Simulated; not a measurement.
**Pt(111) / 4 layers Ag(111) / Pt(111): conductance against the span of the density's k-mesh**

Wanted: the least effort in the span of the density's k-mesh that serves for the transmission of Pt(111) / 4 layers Ag(111) / Pt(111).

Program: an electronic-structure code. Level of theory: plane-wave DFT, PBE, PAW files; ballistic transport by layer matching (Landauer), zero bias. Results are calculated unless marked as measured.

**1. The starting structure**

The cell holds 12 atoms: 8 Pt and 4 Ag. Cell: a = 2.773 Å, b = 2.773 Å, c = 28.358 Å, α = 90.0°, β = 90.0°, γ = 120.0°. It derives from Pt and Ag. Regions: lead, 8 atoms (8 Pt); films, 4 atoms (4 Ag). The structure is stacked along c, and the current runs across the ab planes.

As a file:

```cif
data_structure
_symmetry_space_group_name_H-M 'P 1'
_symmetry_Int_Tables_number 1
_cell_length_a 2.7731
_cell_length_b 2.7731
_cell_length_c 28.3584
_cell_angle_alpha 90.000
_cell_angle_beta 90.000
_cell_angle_gamma 120.000
_cell_volume 188.87
loop_
_atom_site_label
_atom_site_type_symbol
_atom_site_fract_x
_atom_site_fract_y
_atom_site_fract_z
_atom_site_occupancy
Pt1 Pt 0.00000 0.00000 0.03992 1
Pt2 Pt 0.33333 0.66667 0.11977 1
Pt3 Pt 0.66667 0.33333 0.19961 1
Pt4 Pt 0.00000 0.00000 0.27945 1
Ag5 Ag 0.33333 0.66667 0.36453 1
Ag6 Ag 0.66667 0.33333 0.45484 1
Ag7 Ag 0.00000 0.00000 0.54516 1
Ag8 Ag 0.33333 0.66667 0.63547 1
Pt9 Pt 0.66667 0.33333 0.72055 1
Pt10 Pt 0.00000 0.00000 0.80039 1
Pt11 Pt 0.33333 0.66667 0.88023 1
Pt12 Pt 0.66667 0.33333 0.96008 1
```

**2. Rung 1**

This rung of a ladder sets the span of the density's k-mesh to 8 Å, coarser than advised. Energies from -0.27 to 0.27 eV in steps of 0.036 eV cover the slope of the Fermi function at 300 K, so the program can form a conductance.

File input.yaml:

```yaml
crystal:
  lattice:
    - [2.7731313745, 0.0, 0.0]
    - [-1.3865656872, 2.4016022183, 0.0]
    - [0.0, 0.0, 28.3584374045]
  atoms:
    - { symbol: Pt, position: [0.0, 0.0, 0.0399220213] }
    - { symbol: Pt, position: [0.3333333333, 0.6666666667, 0.119766064] }
    - { symbol: Pt, position: [0.6666666667, 0.3333333333, 0.1996101066] }
    - { symbol: Pt, position: [0.0, 0.0, 0.2794541493] }
    - { symbol: Ag, position: [0.3333333333, 0.6666666667, 0.364532128] }
    - { symbol: Ag, position: [0.6666666667, 0.3333333333, 0.4548440427] }
    - { symbol: Ag, position: [0.0, 0.0, 0.5451559573] }
    - { symbol: Ag, position: [0.3333333333, 0.6666666667, 0.635467872] }
    - { symbol: Pt, position: [0.6666666667, 0.3333333333, 0.7205458507] }
    - { symbol: Pt, position: [0.0, 0.0, 0.8003898934] }
    - { symbol: Pt, position: [0.3333333333, 0.6666666667, 0.880233936] }
    - { symbol: Pt, position: [0.6666666667, 0.3333333333, 0.9600779787] }
kpoints:
  mp_grid: { grid: [4, 4, 1] }
hamiltonian:
  xc: pbe
scf:
  occupations: { method: fermi_dirac, width: 0.1 }
output:
  transmission:
    leads: [[0, 1]]
    kmesh: [20, 20]
    e_range: [-0.27, 0.27]
    de: 0.036
```

On the command line:

```
dft run input.yaml --threads 4 --pin off --max-ram 8192MiB --backend cpu --events-out ev --progress --plain --runs-dir out
```

Numbers of over 12 decimals in the logs are rounded to 6 here.

What it wrote:

```text
Engine: dft, aarch64-unknown-linux-gnu
Pseudopotentials: kind: paw
Pseudopotential: Pt, paw, valence charge 18, recommended cutoff 420 eV (normal), Pt.paw
Pseudopotential: Ag, paw, valence charge 19, recommended cutoff 420 eV (normal), Ag.paw
Functional definition: PBE
  parameter kappa = 0.804
  parameter beta = 0.066725
  exchange = pbe_x(kappa = kappa, mu = beta*pi^2/3)
  correlation = pbe_c(beta = beta)
Crystal: 12 atoms, lattice volume = 188.866 Å³
Basis set: ecut = 420 eV, 3695 PW (Γ)
Bands: 132, of which v1, the nominal top of the filled ones, is band 110 counted from 1 (109 counted from 0)
Symmetry: 12 space group operations
Space group: P-3m1 (ITA 164), of the structure as read, at distance tolerance 5.7e-5 Å
k-points: 4 of 16
Non-local potential: Pt, projectors of the file, l = 0: 3, l = 1: 2, l = 2: 2, l = 3: 1
Non-local potential: Ag, projectors of the file, l = 0: 3, l = 1: 2, l = 2: 2, l = 3: 1
PAW form: soft (Blöchl's): semilocal exchange-correlation on the pseudo side does not see the compensation charge
PAW one-centre angular grid: Pt, 590 points (default); XC on 64 Gauss nodes
PAW one-centre angular grid: Ag, 590 points (default); XC on 64 Gauss nodes
Initial density: superposition of atomic densities (neutral atoms: chi_scale 0, normalization atom), corrected by the library's trained network
Initial wavefunctions: pseudopotential atomic-orbital guess
Functional: x = pbe(κ = 0.804, μ = 0.219515), c = pbe(β = 0.066725)
SCF iter   1: F=—  HF=-130546.633664 eV  |F-HF|=—  |Δ(HF+E_count)|=         —  Δρ=1.60e-2  dr2=8.08e0  ethr=1.77e-3  ⟨swp⟩=5.2  Hψ=1685  notcnv=0  defer=29
preconditioner: auto → Kerker (q_TF=auto, 2.799 Å⁻¹)  [metal: Δε(μ)=0.038 eV  Ē_g=9.702 eV  σ=0.100 eV  W_gap=0.10  n_scr=78 (ndim 8)  ℏωp=30.1 eV  f_vac=0.000  D(μ)=15.83/eV (n_scr^D=196)]
SCF iter   2: F=—  HF=-130546.561516 eV  |F-HF|=—  |Δ(HF+E_count)|=   7.21e-2  Δρ=6.88e-3  dr2=2.86e0  ethr=1.77e-3  ⟨swp⟩=1.0  Hψ=608  notcnv=0  defer=30
SCF iter   3: F=—  HF=-130546.532907 eV  |F-HF|=—  |Δ(HF+E_count)|=   2.86e-2  Δρ=2.12e-3  dr2=6.11e-2  ethr=1.30e-3  ⟨swp⟩=1.0  Hψ=489  notcnv=0  defer=30
SCF iter   4: F=—  HF=-130546.531040 eV  |F-HF|=—  |Δ(HF+E_count)|=   1.87e-3  Δρ=6.97e-4  dr2=4.20e-2  ethr=2.78e-5  ⟨swp⟩=1.0  Hψ=489  notcnv=0  defer=30
SCF iter   5: F=—  HF=-130546.530614 eV  |F-HF|=—  |Δ(HF+E_count)|=   4.26e-4  Δρ=2.48e-4  dr2=2.46e-3  ethr=1.91e-5  ⟨swp⟩=1.0  Hψ=489  notcnv=0  defer=30
SCF iter   6: F=—  HF=-130546.530521 eV  |F-HF|=—  |Δ(HF+E_count)|=   9.32e-5  Δρ=9.35e-5  dr2=2.08e-4  ethr=1.12e-6  ⟨swp⟩=1.0  Hψ=489  notcnv=0  defer=30
SCF iter   7: F=—  HF=-130546.530416 eV  |F-HF|=—  |Δ(HF+E_count)|=   1.04e-4  Δρ=3.89e-5  dr2=2.96e-5  ethr=9.45e-8  ⟨swp⟩=1.0  Hψ=489  notcnv=0  defer=30
SCF iter   8: F=—  HF=-130546.530935 eV  |F-HF|=—  |Δ(HF+E_count)|=   5.19e-4  Δρ=1.54e-5  dr2=5.71e-6  ethr=1.35e-8  ⟨swp⟩=1.2  Hψ=513  notcnv=0  defer=32
SCF iter   9: F=—  HF=-130546.530935 eV  |F-HF|=—  |Δ(HF+E_count)|=   8.80e-8  Δρ=4.51e-6  dr2=2.26e-7  ethr=2.59e-9  ⟨swp⟩=1.0  Hψ=489  notcnv=0  defer=32
SCF iter  10: F=-130546.530935 eV  HF=-130546.530935 eV  |F-HF|=1.77e-8  |Δ(HF+E_count)|=   7.95e-9  Δρ=1.42e-6  dr2=1.97e-8  ethr=4.55e-11  ⟨swp⟩=9.0  Hψ=1789  notcnv=0
SCF 1 converged in 10 iterations: F = -130546.530935 eV  dr2 = 1.97e-8
  greatest PAW one-centre occupation: 1.000 electrons in one spin orbital (limit 2), on the Ag atom at site 6 (counted from 0), in its partial waves of l = 0
transmission: 198 of 1980 steps passed
transmission: 396 of 1980 steps passed
[...]
transmission: 1980 of 1980 steps passed
SCF converged after 10 iterations
Free energy (F): -130546.530935 eV
Harris-Foulkes:  -130546.530935 eV  (|F-HF|=1.77e-8)
Internal energy: -130545.981248 eV  (E = F + TS)
E sigma→0 (E₀):  -130546.256091 eV
Entropy (-TS):   -0.549687 eV (-45.807 meV/atom)
Fermi energy:    21.346992 eV
--- Per-component energies (eV) ---
  E_band       = -1984.205296
  E_kinetic    = 7217.838742
  E_local      = -21216.839613  (includes V_loc(G=0)·N_el)
  E_nonlocal   = 1918.384835
  E_hartree    = 8708.674770
  E_xc         = -2837.617978
  E_vxc        = -3367.708388  (∫ρ·V_xc dr)
  E_paw        = -91239.821683  (= ΣΔE_a)
  E_vpaw       = -3953.235354  (= ΣTr[D̂ρ^β])
  E_aug_tail   = 0.002804  (compensation charges beyond the density's cutoff)
  E_ewald      = -33096.603126
  E_smearing   = -0.549687  (= −TS)
  E_closure    = -0.000000  (closes the sum)
  Σ components = -130546.530935   (vs F -130546.530935, Δ=0.00e0)
--- Band table (eV) ---
  k-point 0: bands = [... 106 lower, 19.5375, 19.6214, 19.6214, 19.7983, 19.7983, 20.1437, 20.1437, 20.5576, ... 18 higher]
  k-point 1: bands = [... 106 lower, 19.6255, 19.8355, 19.8900, 20.0781, 20.2970, 20.6567, 20.9403, 21.0664, ... 18 higher]
  k-point 2: bands = [... 106 lower, 21.4753, 21.5440, 21.6298, 21.8113, 22.0853, 22.5953, 22.9361, 22.9579, ... 18 higher]
  k-point 3: bands = [... 106 lower, 21.3604, 21.4129, 21.6135, 22.1839, 22.9728, 23.0682, 23.1312, 23.6298, ... 18 higher]
--- Transmission ---
  basis      : 61 plane waves across, 45 finite elements along
  points     : 44, standing for a mesh of 20 x 20
  filling    : by the input's occupations and mesh, since the crystals that have channels conduct as metals do. If one of these is a semiconductor, that mesh has misplaced its level
  energies   : 16 from -0.270000 to 0.270000 eV about the Fermi level, 0.036000 eV apart; the leads are filled to 0.000000 eV, and channels, transmission and decay are at 0.018000 eV
  crystal 0  : Pt1, at the sites [0, 1], period 2.2643 Å, over 18.11 Å; its Hamiltonian steps by up to 3.7 meV
    offset         : up to 0.0000 Å between an atom of the period and one for which it stands
    filled         : 136.6 meV over the level at which it is neutral
    channels       : 1.522500e0 a spin
    conductance    : 1.7382e15 S/m² at 300 K; may be off by some 0.0 % by where its bands' edges are placed, 9.6 % from the k-mesh, 20.9 % from the distance to neutral
    slowest decay  : 0.1329 /Å at (0.0000, 0.0000)
  junction   : crystal 0 to crystal 0, 0.70 to 26.79 Å
    transmission   : 4.860719e-1 a spin
    conductance    : 5.5180e14 S/m² at 300 K (5.9922e14 on every other point, 5.5147e14 on every other energy)
    error estimate : 0.1 % from the energy spacing and 1.2 % from band edges of the leads and from resonances (wavevectors taken as independent; lower de), 7.8 % from the k-mesh, 2.3 % from the steps of its leads' Hamiltonians or their offsets (lay more layers), 9.4 % from the distance to neutral
    resistance     : 1.2370e-3 Ω µm² beyond half of each lead's own
```

The job ended after 26 s (4 threads of Arm Neoverse V2, shared host; peak memory 0.64 GiB; 83 s of CPU time).

In the SCF lines HF is the Harris–Foulkes energy and dr2 the Hartree energy of the density residual, in eV; the loop may stop once dr2 is under the threshold and the program's other checks hold. Hψ counts applications of the Hamiltonian.

The run finished; it serves as a test, and its numbers are not taken as the result.

**3. Rung 2**

This rung of a ladder sets the span of the density's k-mesh to 12 Å, coarser than advised.

Edit input.yaml of step 2 so:

```diff
@@ -19,3 +19,3 @@
 kpoints:
-  mp_grid: { grid: [4, 4, 1] }
+  mp_grid: { grid: [5, 5, 1] }
 hamiltonian:
```

What it wrote:

```text
[...]
Crystal: 12 atoms, lattice volume = 188.866 Å³
Basis set: ecut = 420 eV, 3695 PW (Γ)
Bands: 132, of which v1, the nominal top of the filled ones, is band 110 counted from 1 (109 counted from 0)
Symmetry: 12 space group operations
[...]
k-points: 5 of 25
[...]
SCF iter   1: F=—  HF=-130545.409936 eV  |F-HF|=—  |Δ(HF+E_count)|=         —  Δρ=1.06e-2  dr2=1.27e1  ethr=1.77e-3  ⟨swp⟩=5.2  Hψ=2101  notcnv=0  defer=35
[...]
SCF iter  11: F=-130545.226334 eV  HF=-130545.226334 eV  |F-HF|=1.56e-8  |Δ(HF+E_count)|=   2.03e-8  Δρ=1.61e-6  dr2=1.84e-8  ethr=4.55e-11  ⟨swp⟩=9.2  Hψ=2229  notcnv=0
SCF 1 converged in 11 iterations: F = -130545.226334 eV  dr2 = 1.84e-8
[...]
transmission: 198 of 1980 steps passed
transmission: 396 of 1980 steps passed
[...]
transmission: 1980 of 1980 steps passed
SCF converged after 11 iterations
Free energy (F): -130545.226334 eV
[...]
Internal energy: -130544.649047 eV  (E = F + TS)
E sigma→0 (E₀):  -130544.937690 eV
Entropy (-TS):   -0.577288 eV (-48.107 meV/atom)
Fermi energy:    21.008078 eV
[...]
--- Band table (eV; the first three rows and the last of 5) ---
  k-point 0: bands = [... 106 lower, 19.4012, 19.4134, 19.4134, 19.6029, 19.6029, 19.9613, 19.9613, 20.3918, ... 18 higher]
  k-point 1: bands = [... 106 lower, 19.2922, 19.5307, 19.5898, 19.7863, 20.0524, 20.4517, 20.4857, 20.7655, ... 18 higher]
  k-point 2: bands = [... 106 lower, 20.9019, 20.9167, 20.9525, 20.9971, 21.0727, 21.1590, 21.2728, 21.2746, ... 18 higher]
  k-point 4: bands = [... 106 lower, 21.1439, 21.1556, 23.6989, 24.0073, 24.2843, 24.5056, 24.5362, 24.6752, ... 18 higher]
--- Transmission ---
  basis      : 61 plane waves across, 45 finite elements along
  points     : 44, standing for a mesh of 20 x 20
[...]
filled         : 9.6 meV under the level at which it is neutral
    channels       : 1.692500e0 a spin
[...]
slowest decay  : 0.1276 /Å at (0.3500, 0.3000)
  junction   : crystal 0 to crystal 0, 0.70 to 26.79 Å
    transmission   : 4.639025e-1 a spin
[...]
resistance     : 1.2952e-3 Ω µm² beyond half of each lead's own
```

Wall time 26 s (4 threads); peak memory 0.74 GiB; 82 s of CPU time.

The run finished; it serves as a test, and its numbers are not taken as the result.

**4. Rung 3**

This rung of a ladder sets the span of the density's k-mesh to 18 Å.

Edit input.yaml of step 3 so:

```diff
@@ -19,3 +19,3 @@
 kpoints:
-  mp_grid: { grid: [5, 5, 1] }
+  mp_grid: { grid: [8, 8, 1] }
 hamiltonian:
```

What it wrote:

```text
[...]
Crystal: 12 atoms, lattice volume = 188.866 Å³
Basis set: ecut = 420 eV, 3695 PW (Γ)
Bands: 132, of which v1, the nominal top of the filled ones, is band 110 counted from 1 (109 counted from 0)
Symmetry: 12 space group operations
[...]
k-points: 10 of 64
[...]
SCF iter   1: F=—  HF=-130546.148340 eV  |F-HF|=—  |Δ(HF+E_count)|=         —  Δρ=8.52e-3  dr2=6.50e0  ethr=1.77e-3  ⟨swp⟩=5.1  Hψ=4147  notcnv=0  defer=73
[...]
SCF iter   9: F=-130546.122904 eV  HF=-130546.122904 eV  |F-HF|=9.91e-9  |Δ(HF+E_count)|=   1.31e-8  Δρ=1.99e-6  dr2=1.49e-8  ethr=4.55e-11  ⟨swp⟩=8.6  Hψ=4216  notcnv=0
SCF 1 converged in 9 iterations: F = -130546.122904 eV  dr2 = 1.49e-8
[...]
transmission: 198 of 1980 steps passed
transmission: 396 of 1980 steps passed
[...]
transmission: 1980 of 1980 steps passed
SCF converged after 9 iterations
Free energy (F): -130546.122904 eV
[...]
Internal energy: -130545.637147 eV  (E = F + TS)
E sigma→0 (E₀):  -130545.880026 eV
Entropy (-TS):   -0.485757 eV (-40.480 meV/atom)
Fermi energy:    21.178441 eV
[...]
--- Band table (eV; the first three rows and the last of 10) ---
  k-point 0: bands = [... 106 lower, 19.5081, 19.5955, 19.5955, 19.7783, 19.7783, 20.1352, 20.1352, 20.5221, ... 18 higher]
  k-point 1: bands = [... 106 lower, 19.3807, 19.5991, 19.6615, 19.8744, 20.0709, 20.1807, 20.1819, 20.5957, ... 18 higher]
  k-point 2: bands = [... 106 lower, 19.6885, 19.8577, 19.8904, 20.1096, 20.3033, 20.6420, 20.8981, 21.0388, ... 18 higher]
  k-point 9: bands = [... 106 lower, 21.1599, 21.2097, 23.9983, 24.2741, 24.6880, 25.0429, 25.1483, 25.1713, ... 18 higher]
--- Transmission ---
  basis      : 61 plane waves across, 45 finite elements along
  points     : 44, standing for a mesh of 20 x 20
[...]
filled         : 12.7 meV under the level at which it is neutral
    channels       : 1.700000e0 a spin
[...]
slowest decay  : 0.1240 /Å at (0.3500, 0.3000)
  junction   : crystal 0 to crystal 0, 0.70 to 26.79 Å
    transmission   : 4.203491e-1 a spin
[...]
resistance     : 1.5094e-3 Ω µm² beyond half of each lead's own
```

Wall time 26 s (4 threads); peak memory 0.8 GiB; 86 s of CPU time.

Numbers from this step:

| Property | Result |
| --- | --- |
| free energy | -130546.1229 eV |
| energy at zero smearing | -130545.8800 eV |
| Fermi energy | 21.18 eV |
| cell area | 6.660 Å² |
| step of the lead's potential | 8.5 meV |
| ballistic conductance of the lead | 2.02e15 S/m² |
| estimated errors of the lead's conductance | 0, 5.6, 2 % (band edges, k-mesh, distance from neutral) |
| lead conductance per cell | 1.739 G₀ |
| conductance of the junction | 4.99e14 S/m² |
| junction conductance per cell | 0.4290 G₀ |
| estimated errors of the junction's conductance | 0.3, 0, 6, 3.1, 0.3 % (energy step, band edges, k-mesh, leads' steps, distance from neutral) |
| area resistance that the stack adds (contact term taken off, spin by spin) | 1.509 fΩ m² |

Per spin. The transmission, zone mean by energy, zero at the Fermi level:

```csv
energy (eV),"transmission, zone mean"
-0.270,0.480
-0.234,0.485
-0.198,0.476
-0.162,0.480
-0.126,0.467
-0.090,0.449
-0.054,0.440
-0.018,0.427
0.018,0.420
0.054,0.420
0.090,0.430
0.126,0.435
0.162,0.469
0.198,0.473
0.234,0.514
0.270,0.554
```

The lead's potential steps by 8.5 meV from period to period, small in itself. The program estimates the junction's conductance to 6 % from the k-mesh, 0.3 % from the leads' distance from neutral and 3.1 % from their steps.

**5. Rung 4**

This rung of a ladder sets the span of the density's k-mesh to 27 Å.

Edit input.yaml of step 4 so:

```diff
@@ -19,3 +19,3 @@
 kpoints:
-  mp_grid: { grid: [8, 8, 1] }
+  mp_grid: { grid: [12, 12, 1] }
 hamiltonian:
```

What it wrote:

```text
[...]
Crystal: 12 atoms, lattice volume = 188.866 Å³
Basis set: ecut = 420 eV, 3695 PW (Γ)
Bands: 132, of which v1, the nominal top of the filled ones, is band 110 counted from 1 (109 counted from 0)
Symmetry: 12 space group operations
[...]
k-points: 19 of 144
[...]
--- Transmission ---
  basis      : 61 plane waves across, 45 finite elements along
  points     : 44, standing for a mesh of 20 x 20
[...]
filled         : 20.8 meV over the level at which it is neutral
    channels       : 1.602500e0 a spin
[...]
slowest decay  : 0.1443 /Å at (0.3500, 0.3000)
  junction   : crystal 0 to crystal 0, 0.70 to 26.79 Å
    transmission   : 4.116417e-1 a spin
[...]
resistance     : 1.5359e-3 Ω µm² beyond half of each lead's own
[key lines of the parts left out:]
SCF converged after 9 iterations
Free energy (F): -130546.246730 eV
Fermi energy:    21.196308 eV
```

Run time: 30 s. Hardware: 4 threads; peak memory 0.92 GiB.

Numbers from this step:

| Quantity | Value |
| --- | --- |
| free energy | -130546.2467 eV |
| energy at zero smearing | -130546.0296 eV |
| Fermi energy | 21.20 eV |
| step of the lead's potential | 7.6 meV |
| ballistic conductance of the lead | 1.95e15 S/m² |
| estimated errors of the lead's conductance | 0, 6.2, 3.1 % (band edges, k-mesh, distance from neutral) |
| lead conductance per cell | 1.680 G₀ |
| conductance of the junction | 4.88e14 S/m² |
| junction conductance per cell | 0.4196 G₀ |
| estimated errors of the junction's conductance | 0.4, 0, 6.2, 1640, 0.7 % (energy step, band edges, k-mesh, leads' steps, distance from neutral) |
| area resistance that the stack adds (contact term taken off, spin by spin) | 1.536 fΩ m² |

The conductance of the junction is 4.9e14 S/m², 2.2 % under the 5.0e14 S/m² of the last finished run, within the error estimates, leads' steps apart, of 6 and 6.2 %. The estimate from the leads' steps, 1640 %, is larger still.

(Part 1 of 2 ends here.)

[Logs are printed without paths, hosts, clocks, repeated set-up lines and the standing remarks that a program may print on its own settings, such as how far it seeks lower states.]

[Hosts, paths, dates, database ids (printed as entryN), source tags and the programs' standing remarks are cut or masked in the printed files.]
